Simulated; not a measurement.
# Quasiparticle gap of GeH/GeH (chair multilayer), part 2 of 2

Aim: the quasiparticle gap of GeH/GeH (chair multilayer), starting from PBE.

PBE, then G0W0 on it, plane waves, PAW. Known limits of the many-body steps: finite bands, screening cutoff and k mesh; no spin-orbit coupling in G0W0; screening cutoff under 40 eV in some runs.

So far. Step 3 (Bands along the symmetry lines): Over mesh and path the gap is 0.968 eV, direct, at k = Γ. The program's warnings for this run: xc potential rough in thin density.

## Step 4: G0W0 on the 3×3×1 mesh

G0W0 replaces the xc potential by a self-energy built once from the orbitals of the start. Levels are corrected in the window of bands that the input names, at points of the mesh.

This step: G0W0 on PBE, plane waves, PAW; PAW set soft_1.

Input file input.yaml:

```yaml
crystal:
  lattice:
    - [4.0468565265, 0.0, 0.0]
    - [-2.0234282633, 3.5046805574, 0.0]
    - [0.0, 0.0, 40.6]
  atoms:
    - { symbol: Ge, position: [0.3333333333, 0.6666666667, 0.4493656809] }
    - { symbol: Ge, position: [0.6666666667, 0.3333333333, 0.4312639235] }
    - { symbol: H, position: [0.3333333333, 0.6666666667, 0.4874590013] }
    - { symbol: H, position: [0.6666666667, 0.3333333333, 0.3930794254] }
    - { symbol: Ge, position: [0.3333333333, 0.6666666667, 0.5687360765] }
    - { symbol: Ge, position: [0.6666666667, 0.3333333333, 0.5506343191] }
    - { symbol: H, position: [0.3333333333, 0.6666666667, 0.6069205746] }
    - { symbol: H, position: [0.6666666667, 0.3333333333, 0.5125409987] }
  periodic: [true, true, false]
kpoints:
  mp_grid: { grid: [3, 3, 1] }
hamiltonian:
  xc: pbe
  pseudopotentials: { kind: paw, paw: { folder: soft_1 } }
scf:
  occupations: { method: fixed }
  convergence: { dr2_threshold: 1.0e-10 }
gw:
  n_empty_bands: 462
  ecut_chi: 50.0
  qp_bands: [v2, c2]
  qp_kpoints: band_edges
  screening: { model: contour_deformation }
```

Started as:

```console
$ dft run input.yaml --threads 4 --pin off --max-ram 17510MiB --backend cpu --events-out ev --progress --plain --runs-dir out
```

Numbers of over 12 decimals in the logs are rounded to 6 here.

What it wrote:

```text
[...]
Crystal: 8 atoms, lattice volume = 575.827 Å³
Basis set: ecut = 420 eV, 11295 PW (Γ)
Bands: 38, of which v1, the nominal top of the filled ones, is band 30 counted from 1 (29 counted from 0)
Symmetry: 12 space group operations
[...]
k-points: 3 of 9
[...]
SCF iter   1: F=—  HF=-17242.826510 eV  |F-HF|=—  |Δ(HF+E_count)|=         —  Δρ=2.79e-2  dr2=3.71e0  ethr=3.10e-3  ⟨swp⟩=6.0  Hψ=442  notcnv=0  defer=17
[...]
SCF iter  12: F=-17241.851975 eV  HF=-17241.851975 eV  |F-HF|=4.37e-11  |Δ(HF+E_count)|=  5.09e-11  Δρ=6.08e-8  dr2=2.33e-11  ethr=1.00e-12  ⟨swp⟩=3.0  Hψ=228  notcnv=0
SCF 1 converged in 12 iterations: F = -17241.851975 eV  dr2 = 2.33e-11
[...]
G₀W₀ screening: q 1/3
[... further progress lines ...]
[...]
SCF converged after 12 iterations
Free energy (F): -17241.851975 eV
[...]
Internal energy: -17241.851975 eV  (E = F + TS)
E sigma→0 (E₀):  -17241.851975 eV
Fermi energy:    -4.804688 eV
[...]
--- Band table (eV) ---
  k-point 0: bands = [... 26 lower, -4.8591, -4.8591, -4.8047, -4.8047, -3.8591, -3.5808, -1.0181 (-1.0181°), -0.7486, ... 4 higher]
  k-point 1: bands = [... 26 lower, -7.5250, -7.2968, -6.1045, -6.0402, -2.8822, -2.6067, -0.9986, -0.5542 (-0.5542°), ... 4 higher]
  k-point 2: bands = [... 26 lower, -8.1253, -8.0351, -7.6566, -7.6566, -1.0528, -0.8527, -0.8527, 0.0125, ... 4 higher]
  ° read free of the cell's end (the report's vacuum.weakly_bound_levels)
--- G₀W₀: contour deformation, 7 samples at zero and on the imaginary axis and 1 off it, 9 q-points, 462 empty bands' worth ---
  eigenvalues of the whole cell's RPA ε∞ on this k-mesh (on a slab, of 1 + 4πα/V) = 1.1763, 18.9241, 18.9241; static W/v taken at q = 0 is 0.227437
  bands read: the sum over 492 bands ends inside a degenerate multiplet in 1 slot, whose members it reads at an even weight; the widest, k=2: bands 492 to 493 (counted from 1) at 1/2 each
  gw.qp_kpoints: band_edges: 2 of 3 stored k-points solved, in 1 pass; an edge of the gap read off the rows below is read off those points alone
    valence top: of the k-points left out ik 2 came nearest to being solved in a further pass, in band 29 (counted from 1, as in the quasiparticle table): it holds the edge there only if its correction is more favourable than any solved in that band by at least 2.852 eV; those differ by 0.081 eV
    conduction bottom: of the k-points left out ik 2 came nearest to being solved in a further pass, in band 31 (counted from 1, as in the quasiparticle table): it holds the edge there only if its correction is more favourable than any solved in that band by at least 2.479 eV; those differ by 0.327 eV
    ik  band        ε_KS         Σx   Σc(E_QP)       V_xc       Z   E_QP_lin       E_QP  E_QP is
     0    29     -4.8047   -15.9321     1.8737   -13.9368  0.6965    -4.9271    -4.9263  root
     0    30     -4.8047   -15.9321     1.8737   -13.9368  0.6965    -4.9271    -4.9263  root
     0    31     -3.8591   -10.0336    -3.7506   -14.3184  0.7053    -3.3054    -3.3249  root
     0    32     -3.5808    -9.5280    -3.7879   -13.7540  0.6946    -3.1273    -3.1426  root
     1    29     -6.1045   -15.3670     2.1543   -13.0104  0.6841    -6.3094    -6.3067  root
     1    30     -6.0402   -15.4360     2.1309   -13.1151  0.6865    -6.2323    -6.2302  root
     1    31     -2.8822    -7.3573    -3.8143   -11.3789  0.7089    -2.6721    -2.6750  root
     1    32     -2.6067    -7.6907    -3.9419   -11.8757  0.6954    -2.3591    -2.3637  root
```

Elapsed: 16 s, on 4 threads of AMD EPYC 9R45, shared host; peak memory 3 GiB; 59 s of CPU time.

This step gave:

```
bands summed                                    : 492
plane waves in the screening matrix             : 485
q-points in the mesh                            : 9
G0W0 gap over the corrected points              : 1.601 eV
k of the valence top                            : 0, 0, 0
k of the conduction bottom                      : 0, 0, 0
starting gap on the mesh                        : 0.9456 eV
Z at the valence top                            : 0.6965
Z at the conduction bottom                      : 0.7053
least direct G0W0 gap over the corrected points : 1.601 eV
```

Over 2 of 3 irreducible mesh points the G0W0 gap is 1.601 eV, direct, at k = Γ. The PBE gap of this run on the mesh is 0.946 eV. The two states that bound the G0W0 gap lie that far apart at the start, so the correction of the gap is 1.601 − 0.946 = +0.655 eV. The start of this run differs from the step before in mesh (6×6×1 and 3×3×1).

Labels follow the order of the start: v1 is the top filled band, c1 the lowest empty one; levels that stay degenerate share a row, the window can cut a multiplet, doubted levels are not marked in this list, bands outside the window were not corrected, and the list may be a part of the corrected levels. Levels before and after the correction, in eV, zero at the valence-band top of each column:

```tsv
	conduction bottom	valence top
Kohn-Sham	0.95	0.00
G0W0	1.60	0.00
```

```tsv
	level	occupation	energy (eV)
Kohn-Sham	Γ v2-v1	2	0.000
Kohn-Sham	Γ c1	0	0.946
Kohn-Sham	Γ c2	0	1.224
G0W0	Γ v2-v1	2	0.000
G0W0	Γ c1	0	1.601
G0W0	Γ c2	0	1.784
```

The parts of the quasiparticle energy for the two states that bound the G0W0 gap, in eV on the run's own scale (QP = start + Σx + Σc − Vxc, with Σc at the quasiparticle energy):

```tsv
edge	k	band	start	Σx	Σc	Vxc	Z	QP
valence top	Γ	29	−4.805	−15.932	1.874	−13.937	0.697	−4.926
conduction bottom	Γ	31	−3.859	−10.034	−3.751	−14.318	0.705	−3.325
```

## Step 5: Spin-orbit coupling in PBE

This run has two-component orbitals with spin-orbit coupling.

This step: DFT, PBE with spin-orbit coupling, plane waves, PAW; PAW set soft_1.

Edit input.yaml of step 4 so:

```diff
@@ -16,14 +16,18 @@
 kpoints:
-  mp_grid: { grid: [3, 3, 1] }
+  mp_grid: { grid: [6, 6, 1] }
+  band_path:
+    path: [[0.0, 0.0, 0.0], [0.5, 0.0, 0.0], [0.3333333333, 0.3333333333, 0.0]]
+    npoints: 1
 hamiltonian:
   xc: pbe
-  pseudopotentials: { kind: paw, paw: { folder: soft_1 } }
+  pseudopotentials: { kind: paw_fr, paw: { folder: soft_1 } }
 scf:
-  occupations: { method: fixed }
-  convergence: { dr2_threshold: 1.0e-10 }
-gw:
-  n_empty_bands: 462
-  ecut_chi: 50.0
-  qp_bands: [v2, c2]
-  qp_kpoints: band_edges
-  screening: { model: contour_deformation }
+  occupations: { method: fermi_dirac, width: 0.02 }
+  n_extra_bands: 12
+magnetization:
+  noncollinear: true
+  spin_orbit: true
+output:
+  eigenvalues: true
+  forces: true
+  stress: true
```

What it wrote:

```text
[...]
non-collinear run that drives no moment, with spin-orbit: no starting moment large enough to seed its density (crystal.atoms[].spin), no starting occupations that ask for one, no magnetisation constraint and no magnetic field, so the semilocal B_xc is pinned to zero
Crystal: 8 atoms, lattice volume = 575.827 Å³
Basis set: ecut = 420 eV, 11295 PW (Γ), exchange–correlation on 60×60×576 points (8 copies of the dense FFT grid, shifted against one another)
Bands: 72, of which v1, the nominal top of the filled ones, is band 60 counted from 1 (59 counted from 0)
Symmetry: 12 space group operations + 12 with time reversal
[...]
k-points: 7 of 36
Projection manifold: j_resolved (fully-relativistic pseudo-atomic orbitals)
[...]
SCF iter   1: F=—  HF=-17243.906280 eV  |F-HF|=—  |Δ(HF+E_count)|=         —  Δρ=2.73e-2  dr2=3.53e0  dr2_m=0.00e0 (ungated)  ethr=3.10e-3  |M|=0.00e0 ∫|m|=0.00e0 μB  |m|>n=0.0e0 m-floor=0.0e0 τ_xc=0.0e0  β_m=0.30  ⟨swp⟩=9.9  Hψ=1370  notcnv=0
[...]
spin=Noncollinear: Resta preconditioning applied to the charge; magnetization (m_x, m_y, m_z) channels mix plain (no charge-response kernel on spin).
SCF iter   2: F=—  HF=-17243.359394 eV  |F-HF|=—  |Δ(HF+E_count)|=   5.47e-1  Δρ=1.79e-2  dr2=1.56e0  dr2_m=0.00e0 (ungated)  ethr=3.10e-3  |M|=0.00e0 ∫|m|=0.00e0 μB  |m|>n=0.0e0 m-floor=0.0e0 τ_xc=0.0e0  β_m=0.59  ⟨swp⟩=2.1  Hψ=316  notcnv=0  defer=40
[...]
site 4: m = (+0.0000, +0.0000, +0.0000) μB, |m| = 0.0000 μB  (R = 0.64 Å)
  site 5: m = (+0.0000, +0.0000, +0.0000) μB, |m| = 0.0000 μB  (R = 0.64 Å)
  site 6: m = (+0.0000, +0.0000, +0.0000) μB, |m| = 0.0000 μB  (R = 0.64 Å)
  site 7: m = (+0.0000, +0.0000, +0.0000) μB, |m| = 0.0000 μB  (R = 0.64 Å)
Free energy (F): -17242.960162 eV
[...]
Internal energy: -17242.960162 eV  (E = F + TS)
E sigma→0 (E₀):  -17242.960162 eV
Fermi energy:    -4.353345 eV
[...]
--- Forces (eV/Å), atoms counted from 1 ---
  atom   1  Ge    -0.00000000     0.00000000    -0.04921043
  atom   2  Ge     0.00000000    -0.00000000    -0.05152372
  atom   3  H      0.00000000    -0.00000000    -0.01015633
  atom   4  H     -0.00000000     0.00000000    -0.01242058
  atom   5  Ge    -0.00000000     0.00000000     0.05152372
  atom   6  Ge     0.00000000    -0.00000000     0.04921043
  atom   7  H      0.00000000    -0.00000000     0.01242058
  atom   8  H     -0.00000000     0.00000000     0.01015633
  max |Σ_I F_I| component: 3.30e-17 eV/Å
--- 2D stress c σ (N/m, compression-positive) ---
        1.014026      -0.000000       0.000000
        0.000000       1.014026       0.000000
        0.000000       0.000000       0.000000
  P = ½ c Tr σ = 1.0140 N/m
--- Band table (eV; the first three rows and the last of 7) ---
  k-point 0: bands = [... 56 lower, -4.8463, -4.8463, -4.7912, -4.7912, -3.9167, -3.9167, -3.6346, -3.6346, ... 8 higher]
  k-point 1: bands = [... 56 lower, -5.4595, -5.4595, -5.3999, -5.3999, -2.5319, -2.5319, -2.3879, -2.3879, ... 8 higher]
  k-point 2: bands = [... 56 lower, -6.1800, -6.1800, -6.1164, -6.1164, -2.9518, -2.9518, -2.6765, -2.6765, ... 8 higher]
  k-point 6: bands = [... 56 lower, -7.7256, -7.7256, -7.6973, -7.6973, -1.1093, -1.1093, -0.9127, -0.9127, ... 8 higher]
  ° read free of the cell's end (the report's vacuum.weakly_bound_levels)
[key lines of the parts left out:]
SCF converged after 9 iterations
Magnetization: |M| = 0.0000 μB,  M = (+0.0000, +0.0000, +0.0000) μB
```

Run time: 11 s. Hardware: 4 threads; peak memory 2.7 GiB.

Numbers from this step:

```
gap                             : 0.8745 eV
valence top at                  : Γ
conduction bottom at            : Γ
least direct gap                : 0.8745 eV
cell height                     : 40.6 Å
thickness between outer atoms   : 8.682 Å
ionisation potential (top face) : 4.791 eV
electron affinity (top face)    : 3.917 eV
```

Over mesh and listed points the gap is 0.875 eV, direct, at k = Γ. PBE+SOC against PBE: 0.875 − 0.968 = −0.093 eV, with the same mesh, set of files (read in its fully relativistic form for the spin-orbit run) and cutoff, and both edges at the same k points. The spin-orbit run sees mesh and listed points alone, so its gap is an upper bound: the coupling can move an edge off these points, and the change over the zone, its sign included where it is small, is not known.

## Step 6: Side by side

Each gap is the least one over the points named; times are wall times on shared hosts, not benchmarks. A G0W0 time includes the run's own self-consistent start. Runs with listed points see these and the mesh alone, so an edge that moves elsewhere is missed. Rows marked * are further runs, not shown as steps, whose inputs differ from the G0W0 step on the same start in the columns given; solver thresholds can differ too.

```tsv
level	mesh	files, cutoff	bands summed, screening	points	gap (eV)	valence top	conduction bottom	least direct gap (eV)	time
PBE	6×6×1	soft_1 PAW, 420 eV	-	mesh and path	0.968	Γ	Γ	0.968	2.9 s
PBE+SOC	6×6×1	soft_1 PAW, 420 eV	-	mesh and listed points	0.875	Γ	Γ	0.875	11 s
G0W0@PBE*	3×3×1	soft_1 PAW, 420 eV	223, 28 eV	2 of 3 irreducible mesh points	1.461	Γ	Γ	1.461	5.7 s
G0W0@PBE	3×3×1	soft_1 PAW, 420 eV	492, 50 eV	2 of 3 irreducible mesh points	1.601	Γ	Γ	1.601	16 s
```

## Step 7: Results

```yaml
pbe_gap_over_mesh_and_path: 0.968 eV, direct, at k = Γ
g0w0_pbe_gap_over_2_of_3_irreducible_mesh_points: 1.601 eV, direct, at k = Γ
pbe_soc_gap_over_mesh_and_listed_points: 0.875 eV
gw_settings: 3×3×1 mesh, 462 empty bands, screening to 50 eV, PAW set soft_1 files
known_limits: finite bands, screening cutoff and k mesh; no spin-orbit coupling in G0W0; screening cutoff under 40 eV in some runs
```

In words: Over 2 of 3 irreducible mesh points the G0W0 gap is 1.601 eV, direct, at k = Γ. The PBE gap of this run on the mesh is 0.946 eV. The two states that bound the G0W0 gap lie that far apart at the start, so the correction of the gap is 1.601 − 0.946 = +0.655 eV. The valence state moves by −4.926 − (−4.805) = −0.121 eV and the conduction state by −3.325 − (−3.859) = +0.534 eV, on the run's own scale; with 223 bands the edge states move by +0.199 and +0.714 eV, so the split between the edges depends on the bands and cutoff. Both edges that PBE shows over mesh and path lie at k points where levels were corrected. Levels at other points were not corrected, so a lower G0W0 gap elsewhere in the zone is not ruled out. From 223 bands and 28 eV to 492 bands and 50 eV the gap moves by 1.601 − 1.461 = +0.140 eV; bands and screening cutoff rise together, so their parts are not told apart. Two runs can't test a law of convergence, so the limit is not known. PBE+SOC against PBE: 0.875 − 0.968 = −0.093 eV, with the same mesh, set of files (read in its fully relativistic form for the spin-orbit run) and cutoff, and both edges at the same k points. The spin-orbit run sees mesh and listed points alone, so its gap is an upper bound: the coupling can move an edge off these points, and the change over the zone, its sign included where it is small, is not known. What spin-orbit coupling does to the G0W0 levels was not computed, so no sum with the G0W0 gap is formed. The G0W0 runs are scalar-relativistic. No pair of G0W0 runs that differ in the mesh alone is shown (3×3×1 is a supercell whose nearest images lie 12 Å apart), so the error from the mesh is not known here. G0W0 is shown with one set of atomic data (soft_1 PAW), so the error from the files is not known here. A screening cutoff under 40 eV is crude: G0W0@PBE with 223 bands at 28 eV.

[Paths, hosts, dates, memory and timing lines, banners, echoed tables and standing remarks are left out of the program output.]

[Logs are printed without paths, hosts, clocks, repeated set-up lines and the standing remarks that a program may print on its own settings, such as how far it seeks lower states.]

[Runs of the session that timed out or met a known fault of the program may be left out.]

[Cells called generated may have been cut or substituted from an entry of the Crystallography Open Database or the Materials Project.]

[Hosts, paths, dates, database ids (printed as entryN), source tags and the programs' standing remarks are cut or masked in the printed files.]
